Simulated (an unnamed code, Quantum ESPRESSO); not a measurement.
# Fowler-Nordheim slope, current density and apparent tunnelling mass for electron injection into NaF along [001]

## What is wanted

A contact injects electrons into a rock-salt NaF film along the cube axis, from a Fermi level at a chosen depth below the conduction edge. The device group needs the slope of the Fowler-Nordheim plot and the current at a chosen field. It also needs the mass that a fit of such a plot would return, since that mass is often carried over to other barriers as if it were a constant of the material.

| quantity | symbol | value | unit | origin |
| --- | --- | --- | --- | --- |
| gap between the two band edges, from the levels of the ground-state run; both lie at this parallel wavevector | $E_g$ | 6.037 | eV | computed [1] |
| energy above the conduction edge of a propagating state of the lightest conduction band | $\delta_c$ | 0.1226 | eV | computed [2] |
| its wavevector along the normal, counted from the extremum at the zone centre | $k_c$ | 0.1327 | 1/Å | computed [2] |
| barrier: conduction edge above the injecting Fermi level | $\Phi$ | 2.677 | eV | chosen condition |
| field in the film | $F$ | 16 | MV/cm | chosen condition |
| smallest decay constant among the other parallel wavevectors computed, at (0.25, 0), 2.68 eV under this conduction edge | $\kappa_{other}$ | 0.732 | 1/Å | computed [2] |
| decay constant of the branch treated, same energy | $\kappa_{this}$ | 0.494 | 1/Å | computed [2] |

[1] Computed: Quantum ESPRESSO 7.5, plane-wave DFT, LDA, GBRV ultrasoft pseudopotentials.

[2] Computed: Quantum ESPRESSO 7.5, complex band structure by pwcond; plane-wave DFT, LDA, GBRV ultrasoft pseudopotentials.

Constants: $\hbar^2/2m_0$ = 3.81 eV Å²; $e$ = 1.6022×10⁻¹⁹ C; $h$ = 6.6261×10⁻³⁴ J s.

The barrier height is a chosen condition. With a real electrode it follows from the band offset, which this calculation doesn't give.

## Model

A uniform field $F$ tilts the conduction edge into a triangle, $\Phi-eFz$, which ends at $z=\Phi/eF$. In the WKB approximation the transmission is the exponential of minus

$$2\int_0^{\Phi/eF}\kappa\,dz=\frac{2}{eF}\int_0^{\Phi}\kappa(\varepsilon)\,d\varepsilon ,$$

where $\varepsilon$ is the depth below the local edge. The bulk decay constant is thus assumed to hold at each point of the tilted crystal. A parabolic band, $\kappa=\sqrt{2m_c\varepsilon}/\hbar$, turns the exponent into $B/F$ with

$$B=\frac{4\sqrt{2m_c}\,\Phi^{3/2}}{3\hbar e}.$$

For the prefactor, the exponent is expanded to first order about the Fermi level. Transmission falls by a factor e for each energy $d=eF/2\kappa(\Phi)$ below it. Summing the supply of a free-electron metal at zero temperature gives

$$J=\frac{4\pi e m_0}{h^3}\,d^2e^{-B/F}=AF^2e^{-B/F},\qquad A=\frac{e^3}{8\pi h\Phi}\frac{m_0}{m_c}.$$

This sum lets the electron's normal energy in the metal alone fix its barrier. If parallel momentum is conserved and the film has parallel mass $m_c$, the sum over $\exp(-\hbar^2k_\parallel^2/2m_cd)$ puts $m_c$ in place of $m_0$ in the supply, and the current is roughly halved. The emitter is also assumed to match the symmetry of the film state. The prefactor is therefore uncertain by a factor of a few.

Zero parallel momentum is the right channel to treat: at a depth of 2.68 eV its decay constant is 0.494 Å⁻¹, while the smallest among the other parallel wavevectors computed is 0.732 Å⁻¹.

## Working with the parabolic band

The mass comes from a propagating state slightly above the edge. The two-band relation $\hbar^2k^2/2m_c=\delta(1+\delta/E_g)$ removes the small non-parabolicity at that point:

$$\frac{m_c}{m_0}=\frac{(\hbar^2/2m_0)k_c^2}{\delta_c(1+\delta_c/E_g)}=\frac{3.810\times0.1327^2}{0.1226\,(1+0.1226/6.037)}=0.5363 .$$

For the slope, $\sqrt{2m_c}/\hbar$ is written as $\sqrt{(m_c/m_0)/(\hbar^2/2m_0)}$, and 1 V/Å is 100 MV/cm:

$$B=\frac43\sqrt{\frac{0.5363}{3.810}}\times2.677^{3/2}\times100=219.1\ \text{MV/cm}.$$

The triangle has the width

$$w=\frac{\Phi}{eF}=\frac{2.677}{16.00}\times100=16.7\ \text{Å}.$$

With $\Phi$ in volts, one factor $e$ cancels in the prefactor:

$$A=\frac{(1.6022\times10^{-19})^2}{8\pi\times6.6261\times10^{-34}\times2.677\times0.5363}=1.074\times10^{-6}\ \text{A/V}^2 .$$

The field in V/cm then gives the current per cm²:

$$J=1.074\times10^{-6}\times(16.00\times10^6)^2\,e^{-219.1/16.00}=311\ \text{A/cm}^2 .$$

## Working with the computed branch

The complex band structure gives $\kappa(\varepsilon)$ without assuming a parabola.

The computed evanescent branch under the conduction edge (computed: Quantum ESPRESSO 7.5, complex band structure by pwcond; plane-wave DFT, LDA, GBRV ultrasoft pseudopotentials):

| depth below the edge (eV) | κ (1/Å) |
| --- | --- |
| 0.1570 | 0.1500 |
| 0.4370 | 0.2440 |
| 0.7170 | 0.3060 |
| 0.9970 | 0.3530 |
| 1.277 | 0.3910 |
| 1.557 | 0.4210 |
| 1.837 | 0.4460 |
| 2.117 | 0.4660 |
| 2.397 | 0.4820 |
| 2.677 | 0.4940 |

The area under this branch is taken by trapezoids between the tabulated points. The piece from the edge to the first point, where $\kappa$ rises as a square root, adds $\tfrac23\times0.1500\times0.1570$. The total is $I_{ref}=0.9764$ eV/Å, so that

$$B_{ref}=\frac{2I_{ref}}{e}=2\times0.9764\times100=195.3\ \text{MV/cm}.$$

With the same prefactor, the current is

$$J_{ref}=1.074\times10^{-6}\times(16.00\times10^6)^2\,e^{-195.3/16.00}=1370\ \text{A/cm}^2 .$$

The area doesn't depend on the field, so the plot remains straight and gives no sign that the band is not parabolic. A parabolic fit with $\Phi$ known returns

$$m_{app}=m_c\left(\frac{B_{ref}}{B}\right)^2=0.5363\left(\frac{195.3}{219.1}\right)^2m_0=0.426\,m_0 .$$

| quantity | model | reference value | unit | model less reference |
| --- | --- | --- | --- | --- |
| Fowler-Nordheim slope; reference: WKB over the computed branch | 219.1 | 195.3 (a) | MV/cm | +23.8 (+12.2 %) |
| current density; reference: the same prefactor with the slope of the computed branch | 311 | 1370 (a) | A/cm² | −1060 (−77 %) |

(a) Full calculation, as in [2].

## Why the parabola misses

The parabolic slope is 12.2 % too high, and the exponential turns this into a current more than four times too low. The main cause is the valence band, which bends the branch below the parabola. Continuing the two-band relation below the edge gives $\kappa\propto\sqrt{\varepsilon(1-\varepsilon/E_g)}$. Expanded to first order in $\varepsilon/E_g$ and integrated, this multiplies the parabolic slope by $1-3\Phi/10E_g$, a reduction of about 13 %. The computed branch shows about 11 %, so this argument gives the right sign and somewhat too large a size. Deep in the gap the computed branch lies above the two-band curve, so the two-band relation bends it too strongly.

The edge and the propagating state come from separate runs whose energy scales may differ by some meV. That moves $m_c$ by a few per cent and $B$ by half as much, too little to explain the miss.

The reference current has a fault of its own: it keeps the parabolic $\kappa(\Phi)$ in the prefactor. The smaller computed value would raise $d^2$, and with it the current, by roughly half.

## Answer and its doubt

For this barrier, the computed branch gives a slope of 195.3 MV/cm, a current of order $10^3$ A/cm² at 16 MV/cm, and a fitted mass of 0.426 $m_0$. That mass belongs to this barrier height. A deeper Fermi level would give a smaller one, and the edge mass should not be replaced by it.

Both calculations share the LDA gap, so their comparison doesn't test the gap error. In wide-gap fluorides the LDA gap is too small by several eV. A larger gap would weaken the bending and probably make the edge mass heavier; both raise $B$. A rise of 10 to 20 % is a reasonable conjecture. It would lower the current by a factor of roughly three to ten and raise the fitted mass by some 20 to 40 %.

In a measurement, $m\propto B^2/\Phi^3$, so an error of 0.1 eV in the barrier shifts the fitted mass by about 11 %.

The field itself needs caution. Bulk alkali halides break down at fields of the order of 1 MV/cm, so the current at 16 MV/cm is a model value unless a very thin film is shown to withstand that field.

A better number needs a complex band structure with a corrected gap, and an interface calculation for the band offset and the matching of states. On the experimental side, internal photoemission would fix $\Phi$ independently of the current plot.

## Range of validity

- **Temperature:** $k_BT$ must stay well below $d$, which is between 0.1 and 0.2 eV here. Since $d$ falls with the field, the two become equal at room temperature near 3 MV/cm. Thermally assisted tunnelling takes over there, and emission over the barrier at still lower fields or higher temperatures. The neglected thermal tail raises the current.
- **Film thickness:** the film must be thicker than the triangle, 16.7 Å at this field. In a thinner film, electrons tunnel directly through a trapezoid.
- **Field and barrier shape:** WKB requires an exponent well above one. Image-force lowering, left out here, raises the current.
- **Doping and trapped charge:** the field must be uniform. Space charge bends the triangle, and colour centres can open a trap-assisted path that dominates at low field.
- **Coupling:** the contact must supply states that match this branch in symmetry and parallel momentum. Otherwise scattering or a faster-decaying branch controls the current.

Wall times in the study that this comes from, which may hold more runs than are used here (LDA, NaF, 4 atoms), on shared hosts:

| program | run | k-mesh | cutoff | hardware | wall time |
| --- | --- | --- | --- | --- | --- |
| unnamed code | SCF and transmission | 8×8×6 | 420 eV | 2 threads of Arm Neoverse N1 | 19 s |

Each time is that of one step. Some steps read the files of earlier runs, which need not all be listed here.
